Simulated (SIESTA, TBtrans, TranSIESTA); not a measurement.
# Sc chain with one bond drawn out by 0.9 Å: current against bias, fitted and tested on a withheld row

System: Sc chain with one bond drawn out by 0.9 Å, 10 Sc in the cell. Cell as run: a = 9.000, b = 9.000, c = 28.900 Å, angles 90.0, 90.0, 90.0°, 10 atoms.

Method: LDA, numerical atomic orbitals (DZP), PseudoDojo norm-conserving files converted to PSML; open system by non-equilibrium Green functions (SIESTA 5.4.2, TranSIESTA 5.4.2 and TBtrans 5.4.2). The geometry stands as built, unrelaxed. No spin polarisation was allowed, although thin structures of Sc can carry moments.

Current through one cell, both spins, from the zero-bias transmission.

Results; the value marked ? is withheld:

```tsv
bias (V)	current (μA)
0	0.0
0.25	29.5
0.5	?
0.75	78.3
1	100.6
1.25	122.2
1.5	142.5
```

Q: Fit the rows given and predict the current at bias = 0.5 V.

**Law.** With a transmission fixed at zero bias and a window split evenly, the current is odd in the bias: the first term is the conductance and the next ones follow the change of the transmission across the window. In symbols, I = c1 V + c3 V³ + c5 V⁵, with current in μA.

**Fit.** Least squares on 5 rows gives c1 = 112.821, c3 = -14.958 and c5 = 3.1571.

```tsv
bias (V)	computed	fit	computed − fit
0.25	29.5	27.97	1.53
0.75	78.3	79.05	-0.75
1	100.6	101.02	-0.42
1.25	122.2	121.45	0.75
1.5	142.5	142.72	-0.22
```

In this fit the linear term is a conductance of 1.46 G₀ (G₀ = 77.48 μS).

**Prediction.** At bias = 0.5 V the law predicts 54.64 μA. The computed value is 55.0 μA, 0.36 above the prediction (0.7 % of it). The row lies between fitted rows, so this is an interpolation. The miss is smaller than the rms residual of the fit, 0.86.

Wall times in the study that this comes from, which may hold more runs than are used here (TBtrans, transmission, LDA, Sc, 10 atoms, k-mesh 1×1×2, basis DZP, transverse mesh 1×1): 6 runs, 2.3 to 2.4 s each, on 2 MPI ranks of Arm Neoverse V2, shared host.

Each time is that of one step. Some steps read the files of earlier runs, which need not all be listed here.

[Logs are printed without paths, hosts, clocks, repeated set-up lines and the standing remarks that a program may print on its own settings, such as how far it seeks lower states.]

[Hosts, paths, dates, database ids (printed as entryN), source tags and the programs' standing remarks are cut or masked in the printed files.]
